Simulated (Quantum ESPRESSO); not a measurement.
# H-GeGe-H chair, 1 layer: a series in biaxial strain, part 4 of 7

Aim: how the results for H-GeGe-H chair, 1 layer change with biaxial strain.

Quantum ESPRESSO 7.5; plane-wave DFT, PBE, GBRV ultrasoft pseudopotentials.

So far. Step 2 (Variable-cell relaxation of the reference):  The last row is no step: it is a fresh SCF in the final cell with a new plane-wave basis, -2 meV from the row before. Step 3 (Relaxing the ions, -4 %): The relaxation lowers the energy by 5 meV an atom.

### Step 6. Bands along a path, -4 %

Bands along a path place the edges.

m0.bands.in reads:

```
&control
  prefix = 'm0.bands'
  outdir = './out'
  pseudo_dir = './pseudo'
  calculation = 'bands'
/
&system
  ibrav = 0
  nat = 4
  ntyp = 2
  ecutwfc = 40
  ecutrho = 200
  occupations = 'smearing'
  smearing = 'fd'
  degauss = 0.002
  nbnd = 21
/
&electrons
  conv_thr = 1e-07
  mixing_beta = 0.4
  electron_maxstep = 120
  mixing_mode = 'plain'
/
ATOMIC_SPECIES
  H   1.0080  h_pbe_v1.4.uspp.F.UPF
  Ge  72.6300  ge_pbe_v1.4.uspp.F.UPF
CELL_PARAMETERS angstrom
  3.90340348992000 0.00000000000000 0.00000000000000
  -1.95170174496000 3.38044658400000 0.00000000000000
  0.00000000000000 0.00000000000000 18.82000000000000
ATOMIC_POSITIONS crystal
  H   0.666666666700 0.333333333300 0.396407429800
  Ge  0.666666666700 0.333333333300 0.478582353900
  Ge  0.333333333300 0.666666666700 0.521417646100
  H   0.333333333300 0.666666666700 0.603592570200
K_POINTS crystal_b
4
  0.0000000000 0.0000000000 0.0000000000 12
  0.5000000000 0.0000000000 0.0000000000 12
  0.3333333333 0.3333333333 0.0000000000 12
  0.0000000000 0.0000000000 0.0000000000 1
```

Run with:

```sh
$ cp -r out/m0.scf.save out/m0.bands.save
$ cp out/m0.scf.xml out/m0.bands.xml
$ OMP_NUM_THREADS=1 mpirun -n 4 pw.x -nk 4 -in m0.bands.in > m0.bands.out
```

What it wrote:

```text
[banner, memory and clock lines left out]
Program PWSCF v.7.5 starts

          URL

     Atomic positions and unit cell read from directory:
     ./out/m0.bands.save/

     Message from routine setup:
     using ibrav=0 with symmetry is DISCOURAGED, use correct ibrav instead

     G-vector sticks info

     bravais-lattice index     =            0
     lattice parameter (alat)  =       7.3764  a.u.
     unit-cell volume          =    1675.8446 (a.u.)^3
     number of atoms/cell      =            4
     number of atomic types    =            2
     number of electrons       =        30.00
     number of Kohn-Sham states=           21
     kinetic-energy cutoff     =      40.0000  Ry
     charge density cutoff     =     200.0000  Ry
     Exchange-correlation=  SLA  PW   PBX  PBC
                           (   1   4   3   4   0   0   0)

     celldm(1)=   7.376364  celldm(2)=   0.000000  celldm(3)=   0.000000
     celldm(4)=   0.000000  celldm(5)=   0.000000  celldm(6)=   0.000000

     crystal axes: (cart. coord. in units of alat)
               a(1) = (   1.000000   0.000000   0.000000 )
               a(2) = (  -0.500000   0.866025   0.000000 )
               a(3) = (   0.000000   0.000000   4.821433 )

     reciprocal axes: (cart. coord. in units 2 pi/alat)
               b(1) = (  1.000000  0.577350 -0.000000 )
               b(2) = (  0.000000  1.154701  0.000000 )
               b(3) = (  0.000000 -0.000000  0.207407 )

     PseudoPot. # 1 for H  read from file:
     ./pseudo/h_pbe_v1.4.uspp.F.UPF
     Pseudo is Ultrasoft, Zval =  1.0
     Generated by new atomic code, or converted to UPF format
     Using radial grid of  615 points,  2 beta functions with:
                l(1) =   0
                l(2) =   0
     Q(r) pseudized with  8 coefficients,  rinner =    0.700

     PseudoPot. # 2 for Ge read from file:
     ./pseudo/ge_pbe_v1.4.uspp.F.UPF
     Pseudo is Ultrasoft + core correction, Zval = 14.0
     Generated by new atomic code, or converted to UPF format
     Using radial grid of  873 points,  6 beta functions with:
                l(1) =   0
                l(2) =   0
                l(3) =   1
                l(4) =   1
                l(5) =   2
                l(6) =   2
     Q(r) pseudized with  8 coefficients,  rinner =    1.400   1.400   1.400
                                                       1.400   1.400

     atomic species   valence    mass     pseudopotential
     H                 1.00     1.00800     H ( 1.00)
     Ge               14.00    72.63000     Ge( 1.00)

     12 Sym. Ops., with inversion, found

   Cartesian axes

     site n.     atom                  positions (alat units)
         1        H      tau(   1) = (   0.5000000   0.2886751   1.9112520  )
         2        Ge     tau(   2) = (   0.5000000   0.2886751   2.3074530  )
         3        Ge     tau(   3) = (  -0.0000000   0.5773503   2.5139805  )
         4        H      tau(   4) = (  -0.0000000   0.5773503   2.9101814  )

     number of k points=    37  Fermi-Dirac smearing, width (Ry)=  0.0020
                       cart. coord. in units 2pi/alat
        k(    1) = (   0.0000000   0.0000000   0.0000000), wk =   0.0540541
        k(    2) = (   0.0416667   0.0240563   0.0000000), wk =   0.0540541
        k(    3) = (   0.0833333   0.0481125   0.0000000), wk =   0.0540541
        k(    4) = (   0.1250000   0.0721688   0.0000000), wk =   0.0540541
        k(    5) = (   0.1666667   0.0962250   0.0000000), wk =   0.0540541
        k(    6) = (   0.2083333   0.1202813   0.0000000), wk =   0.0540541
        k(    7) = (   0.2500000   0.1443376   0.0000000), wk =   0.0540541
        k(    8) = (   0.2916667   0.1683938   0.0000000), wk =   0.0540541
        k(    9) = (   0.3333333   0.1924501   0.0000000), wk =   0.0540541
        k(   10) = (   0.3750000   0.2165064   0.0000000), wk =   0.0540541
        k(   11) = (   0.4166667   0.2405626   0.0000000), wk =   0.0540541
        k(   12) = (   0.4583333   0.2646189   0.0000000), wk =   0.0540541
        k(   13) = (   0.5000000   0.2886751   0.0000000), wk =   0.0540541
        k(   14) = (   0.4861111   0.3127314   0.0000000), wk =   0.0540541
        k(   15) = (   0.4722222   0.3367877   0.0000000), wk =   0.0540541
        k(   16) = (   0.4583333   0.3608439   0.0000000), wk =   0.0540541
        k(   17) = (   0.4444444   0.3849002   0.0000000), wk =   0.0540541
        k(   18) = (   0.4305556   0.4089564   0.0000000), wk =   0.0540541
        k(   19) = (   0.4166667   0.4330127   0.0000000), wk =   0.0540541
        k(   20) = (   0.4027778   0.4570690   0.0000000), wk =   0.0540541
        k(   21) = (   0.3888889   0.4811252   0.0000000), wk =   0.0540541
        k(   22) = (   0.3750000   0.5051815   0.0000000), wk =   0.0540541
        k(   23) = (   0.3611111   0.5292377   0.0000000), wk =   0.0540541
        k(   24) = (   0.3472222   0.5532940   0.0000000), wk =   0.0540541
        k(   25) = (   0.3333333   0.5773503   0.0000000), wk =   0.0540541
        k(   26) = (   0.3055556   0.5292377   0.0000000), wk =   0.0540541
        k(   27) = (   0.2777778   0.4811252   0.0000000), wk =   0.0540541
        k(   28) = (   0.2500000   0.4330127   0.0000000), wk =   0.0540541
        k(   29) = (   0.2222222   0.3849002   0.0000000), wk =   0.0540541
        k(   30) = (   0.1944444   0.3367877   0.0000000), wk =   0.0540541
        k(   31) = (   0.1666667   0.2886751   0.0000000), wk =   0.0540541
        k(   32) = (   0.1388889   0.2405626   0.0000000), wk =   0.0540541
        k(   33) = (   0.1111111   0.1924501   0.0000000), wk =   0.0540541
        k(   34) = (   0.0833333   0.1443376   0.0000000), wk =   0.0540541
        k(   35) = (   0.0555556   0.0962250   0.0000000), wk =   0.0540541
        k(   36) = (   0.0277778   0.0481125   0.0000000), wk =   0.0540541
        k(   37) = (   0.0000000   0.0000000   0.0000000), wk =   0.0540541

     Dense  grid:    80105 G-vectors     FFT dimensions: (  36,  36, 162)

     Smooth grid:    57305 G-vectors     FFT dimensions: (  30,  30, 144)

     The potential is recalculated from file :
     ./out/m0.bands.save/charge-density

     negative rho (up, down):  1.655E-04 0.000E+00
     Starting wfcs are   20 randomized atomic wfcs +    1 random wfcs

     Band Structure Calculation
     Davidson diagonalization with overlap

     ethr =  3.33E-10,  avg # of iterations = 35.3

     End of band structure calculation

          k = 0.0000 0.0000 0.0000 (  7217 PWs)   bands (ev):

   -26.3606 -26.3606 -26.2753 -26.2753 -26.2253 -26.2070 -26.0623 -26.0623
   -26.0310 -26.0310 -13.8592  -8.8037  -5.1195  -2.0845  -2.0845  -0.4280
     1.1305   1.8675   2.0907   2.0907   2.6564

[...]
-26.3761 -26.3639 -26.2705 -26.2386 -26.2356 -26.1737 -26.0972 -26.0871
   -26.0289 -26.0116 -13.1633  -8.8774  -5.3650  -5.0838  -3.1231   0.2457
     1.6955   2.1852   3.0563   3.1909   3.8407

          k = 0.2917 0.1684 0.0000 (  7171 PWs)   bands (ev):

   -26.3785 -26.3617 -26.2737 -26.2438 -26.2264 -26.1609 -26.1044 -26.0901
   -26.0328 -26.0090 -12.9233  -9.0115  -5.7237  -5.1395  -3.3185   0.1007
     1.8046   2.1417   3.1051   3.4031   4.1080

          k = 0.3333 0.1925 0.0000 (  7167 PWs)   bands (ev):

   -26.3804 -26.3584 -26.2784 -26.2487 -26.2179 -26.1473 -26.1110 -26.0922
   -26.0383 -26.0069 -12.6574  -9.2207  -5.9817  -5.1857  -3.4855  -0.0051
     1.7532   2.1323   3.2094   3.6908   4.2748

          k = 0.3750 0.2165 0.0000 (  7157 PWs)   bands (ev):

   -26.3819 -26.3540 -26.2845 -26.2527 -26.2104 -26.1339 -26.1169 -26.0934
   -26.0451 -26.0053 -12.3762  -9.4914  -6.1305  -5.2372  -3.6194  -0.0703
     1.5709   2.1787   3.4068   4.0367   4.3604

          k = 0.4167 0.2406 0.0000 (  7133 PWs)   bands (ev):

   -26.3828 -26.3493 -26.2911 -26.2554 -26.2046 -26.1216 -26.1215 -26.0936
   -26.0528 -26.0042 -12.1009  -9.7829  -6.1974  -5.2884  -3.7170  -0.1013
     1.3878   2.2081   3.6916   4.3963   4.4337

          k = 0.4583 0.2646 0.0000 (  7132 PWs)   bands (ev):

   -26.3834 -26.3452 -26.2965 -26.2570 -26.2008 -26.1245 -26.1125 -26.0928
   -26.0599 -26.0036 -11.8765 -10.0273  -6.2180  -5.3277  -3.7763  -0.1104
     1.2595   2.2183   4.0444   4.4083   4.8356

          k = 0.5000 0.2887 0.0000 (  7140 PWs)   bands (ev):

   -26.3835 -26.3436 -26.2986 -26.2575 -26.1995 -26.1255 -26.1091 -26.0919
   -26.0632 -26.0034 -11.7835 -10.1288  -6.2212  -5.3427  -3.7962  -0.1114
     1.2134   2.2201   4.3958   4.4107   4.5105

          k = 0.4861 0.3127 0.0000 (  7138 PWs)   bands (ev):

   -26.3844 -26.3428 -26.2987 -26.2568 -26.1993 -26.1259 -26.1098 -26.0918
   -26.0637 -26.0028 -11.7767 -10.1314  -6.2170  -5.3439  -3.8455  -0.0418
     1.2189   2.2259   4.2212   4.4028   4.6647

          k = 0.4722 0.3368 0.0000 (  7134 PWs)   bands (ev):

   -26.3866 -26.3406 -26.2990 -26.2547 -26.1988 -26.1268 -26.1118 -26.0914
   -26.0650 -26.0011 -11.7564 -10.1395  -6.2046  -5.3476  -3.9821   0.1548
     1.2354   2.2437   3.9672   4.4238   4.8200

          k = 0.4583 0.3608 0.0000 (  7128 PWs)   bands (ev):

   -26.3897 -26.3376 -26.2994 -26.2513 -26.1981 -26.1283 -26.1152 -26.0907
   -26.0668 -25.9986 -11.7226 -10.1539  -6.1840  -5.3539  -4.1793   0.4500
     1.2626   2.2757   3.7013   4.4588   4.9430

          k = 0.4444 0.3849 0.0000 (  7134 PWs)   bands (ev):

   -26.3932 -26.3344 -26.3000 -26.2465 -26.1970 -26.1302 -26.1198 -26.0899
   -26.0687 -25.9957 -11.6754 -10.1759  -6.1555  -5.3632  -4.4093   0.8104
     1.3004   2.3274   3.4355   4.5075   5.0455

          k = 0.4306 0.4090 0.0000 (  7132 PWs)   bands (ev):

   -26.3967 -26.3311 -26.3008 -26.2405 -26.1956 -26.1326 -26.1257 -26.0890
   -26.0705 -25.9926 -11.6149 -10.2072  -6.1194  -5.3759  -4.6497   1.1993
     1.3482   2.4129   3.1784   4.5695   5.1391

          k = 0.4167 0.4330 0.0000 (  7132 PWs)   bands (ev):

   -26.4000 -26.3280 -26.3018 -26.2335 -26.1940 -26.1353 -26.1326 -26.0880
   -26.0722 -25.9897 -11.5413 -10.2498  -6.0763  -5.3925  -4.8839   1.4056
     1.5652   2.5668   2.9361   4.6442   5.2310

          k = 0.4028 0.4571 0.0000 (  7126 PWs)   bands (ev):

   -26.4029 -26.3251 -26.3029 -26.2256 -26.1921 -26.1403 -26.1383 -26.0869
   -26.0736 -25.9871 -11.4547 -10.3060  -6.0269  -5.4134  -5.1001   1.4713
     1.8388   2.7138   2.8449   4.7303   5.3242

          k = 0.3889 0.4811 0.0000 (  7130 PWs)   bands (ev):

   -26.4053 -26.3224 -26.3043 -26.2170 -26.1900 -26.1485 -26.1414 -26.0858
   -26.0750 -25.9848 -11.3555 -10.3778  -5.9723  -5.4390  -5.2892   1.5439
     1.9965   2.5158   3.2594   4.8249   5.4173

          k = 0.3750 0.5052 0.0000 (  7130 PWs)   bands (ev):

   -26.4072 -26.3198 -26.3059 -26.2082 -26.1877 -26.1570 -26.1445 -26.0846
   -26.0763 -25.9831 -11.2441 -10.4668  -5.9149  -5.4696  -5.4436   1.6204
     2.0777   2.3469   3.7578   4.9205   5.3741

          k = 0.3611 0.5292 0.0000 (  7128 PWs)   bands (ev):

   -26.4086 -26.3174 -26.3078 -26.1994 -26.1854 -26.1655 -26.1474 -26.0834
   -26.0776 -25.9818 -11.1208 -10.5739  -5.8603  -5.5547  -5.5051   1.6945
     2.1163   2.2138   4.2869   4.9973   5.3351

          k = 0.3472 0.5533 0.0000 (  7102 PWs)   bands (ev):

   -26.4094 -26.3149 -26.3099 -26.1912 -26.1833 -26.1735 -26.1498 -26.0820
   -26.0790 -25.9810 -10.9863 -10.6991  -5.8227  -5.6072  -5.5454   1.7526
     2.1269   2.1301   4.7642   5.0606   5.3794

          k = 0.3333 0.5774 0.0000 (  7080 PWs)   bands (ev):

   -26.4096 -26.3124 -26.3124 -26.1846 -26.1846 -26.1778 -26.1508 -26.0805
   -26.0805 -25.9808 -10.8413 -10.8413  -5.8141  -5.5896  -5.5896   1.7737
     2.1152   2.1152   4.9009   5.3303   5.3303

          k = 0.3056 0.5292 0.0000 (  7118 PWs)   bands (ev):

   -26.4087 -26.3182 -26.3069 -26.1987 -26.1804 -26.1736 -26.1453 -26.0841
   -26.0768 -25.9817 -11.1677 -10.5236  -5.7928  -5.6853  -5.4453   1.7438
     2.0400   2.2412   4.7472   4.8249   5.1163

          k = 0.2778 0.4811 0.0000 (  7117 PWs)   bands (ev):

   -26.4060 -26.3252 -26.3007 -26.2117 -26.1856 -26.1687 -26.1331 -26.0883
   -26.0715 -25.9842 -11.5309 -10.1785  -5.7766  -5.6967  -5.2485   1.7502
     1.9219   2.4035   4.2081   4.5949   4.6941

          k = 0.2500 0.4330 0.0000 (  7159 PWs)   bands (ev):

   -26.4021 -26.3331 -26.2937 -26.2222 -26.1937 -26.1650 -26.1214 -26.0925
   -26.0643 -25.9880 -11.9073  -9.8231  -5.8388  -5.5509  -5.0066   1.7938
     1.8184   2.4974   3.7366   4.2059   4.3638

          k = 0.2222 0.3849 0.0000 (  7165 PWs)   bands (ev):

   -26.3972 -26.3413 -26.2860 -26.2304 -26.2027 -26.1639 -26.1123 -26.0956
   -26.0555 -25.9925 -12.2765  -9.4829  -5.8370  -5.4026  -4.7037   1.6793
     1.9075   2.4559   3.3662   3.7955   4.1780

          k = 0.1944 0.3368 0.0000 (  7171 PWs)   bands (ev):

   -26.3918 -26.3490 -26.2783 -26.2368 -26.2115 -26.1667 -26.1052 -26.0962
   -26.0464 -25.9975 -12.6237  -9.1908  -5.7291  -5.2831  -4.3354   1.5882
     1.9295   2.2804   3.1576   3.4103   3.8354

          k = 0.1667 0.2887 0.0000 (  7181 PWs)   bands (ev):

   -26.3860 -26.3554 -26.2715 -26.2423 -26.2193 -26.1732 -26.0988 -26.0938
   -26.0383 -26.0028 -12.9381  -8.9764  -5.4783  -5.2004  -3.9170   1.5227
     1.8113   2.0338   3.0616   3.1328   3.5642

          k = 0.1389 0.2406 0.0000 (  7179 PWs)   bands (ev):

   -26.3801 -26.3601 -26.2669 -26.2477 -26.2251 -26.1820 -26.0924 -26.0889
   -26.0322 -26.0083 -13.2125  -8.8492  -5.1505  -5.0707  -3.4747   1.4867
     1.5881   1.7769   2.7572   3.1662   3.3428

          k = 0.1111 0.1925 0.0000 (  7203 PWs)   bands (ev):

   -26.3744 -26.3626 -26.2658 -26.2538 -26.2279 -26.1909 -26.0854 -26.0826
   -26.0285 -26.0140 -13.4420  -8.7932  -5.1253  -4.5220  -3.0406   1.3049
     1.4927   1.5493   2.5036   3.1353   3.1505

          k = 0.0833 0.1443 0.0000 (  7191 PWs)   bands (ev):

   -26.3691 -26.3632 -26.2679 -26.2607 -26.2279 -26.1982 -26.0779 -26.0758
   -26.0273 -26.0196 -13.6231  -8.7811  -5.1163  -3.8656  -2.6514   0.9512
     1.3677   1.5559   2.3056   2.9802   3.0440

          k = 0.0556 0.0962 0.0000 (  7193 PWs)   bands (ev):

   -26.3647 -26.3624 -26.2713 -26.2678 -26.2268 -26.2033 -26.0706 -26.0694
   -26.0282 -26.0249 -13.7539  -8.7887  -5.1160  -3.1471  -2.3449   0.4785
     1.2364   1.6768   2.1678   2.5435   2.8318

          k = 0.0278 0.0481 0.0000 (  7205 PWs)   bands (ev):

   -26.3617 -26.3612 -26.2742 -26.2732 -26.2257 -26.2061 -26.0647 -26.0643
   -26.0300 -26.0292 -13.8328  -8.7992  -5.1183  -2.4533  -2.1506  -0.0907
     1.1570   1.8112   2.0987   2.1984   2.7113

          k = 0.0000 0.0000 0.0000 (  7217 PWs)   bands (ev):

   -26.3606 -26.3606 -26.2753 -26.2753 -26.2253 -26.2070 -26.0623 -26.0623
   -26.0310 -26.0310 -13.8592  -8.8037  -5.1195  -2.0845  -2.0845  -0.4280
     1.1305   1.8675   2.0907   2.0907   2.6564

     XML data file, pseudopotentials, collected wavefunctions

                                        0.00s GPU  (     362 calls)
```

It took 15 s on 4 MPI ranks of Arm Neoverse V1, shared host; peak memory 0.35 GiB.

This step gave:

```
valence top, on the run's zero : -2.085 eV
```

Band numbers count within the set of bands kept for display. Electronic bands along the path, in eV, zero at the highest filled level of the SCF mesh; v1 is the highest filled band, c1 the lowest empty one:

| point | v4 | v3 | v2 | v1 | c1 | c2 | c3 | c4 |
| --- | --- | --- | --- | --- | --- | --- | --- | --- |
| Γ | -6.72 | -3.04 | 0.00 | 0.00 | 1.66 | 3.21 | 3.95 | 4.18 |
| halfway | -6.79 | -3.28 | -3.00 | -1.04 | 2.33 | 3.78 | 4.27 | 5.14 |
| M | -8.04 | -4.14 | -3.26 | -1.71 | 1.97 | 3.30 | 4.30 | 6.48 |
| halfway | -8.17 | -3.99 | -3.31 | -2.80 | 3.49 | 3.65 | 4.65 | 5.02 |
| K | -8.76 | -3.73 | -3.51 | -3.51 | 3.86 | 4.20 | 4.20 | 6.99 |
| halfway | -6.89 | -3.39 | -3.12 | -1.83 | 3.61 | 3.90 | 4.12 | 5.15 |
| Γ | -6.72 | -3.04 | 0.00 | 0.00 | 1.66 | 3.21 | 3.95 | 4.18 |

The electronic bands as a text plot (rows in eV, shown from -8.0 to 4.7 only):

```
    4.5 |+++++++++++++++++++++++++++ ++++ ++++++++++    +++++++++
    3.9 |++++++++ ++++++            ++++++++++++++++++++    +++++
    3.4 |+++++++++      ++++++++++++++            +++++++++++++++
    2.9 |    ++++                +                        ++
    2.4 |   +    +++++         ++                           ++
    1.8 |+++          +++++++++                               +++
    1.3 |
    0.8 |
    0.2 |*                                                      *
   -0.3 | *****                                           ******
   -0.8 |   *  *****                                    **  **
   -1.4 |    **     *****                             **
   -1.9 |      **        ********                   **    **
   -2.4 |                        **             ****    **
   -3.0 |******************        ***      ****  ***************
   -3.5 |         ****     ***************************
   -4.0 |             ******************      **
   -4.5 |
   -5.1 |
   -5.6 |
   -6.1 |
   -6.7 |*************                              *************
   -7.2 |             ***                       ****
   -7.7 |                ****                 **
         Γ                   M           K                      Γ
```

Along this path the valence top lies at Γ and the conduction bottom at Γ.

(Part 4 of 7 ends here.)

[Logs are printed without paths, hosts, clocks, repeated set-up lines and the standing remarks that a program may print on its own settings, such as how far it seeks lower states.]

[Hosts, paths, dates, database ids (printed as entryN), source tags and the programs' standing remarks are cut or masked in the printed files.]

[Maps of the electrostatic potential energy from the unnamed code leave out the sawtooth potential of an applied field or a dipole correction, so their vacuum need not be flat; planar profiles and work functions include it.]
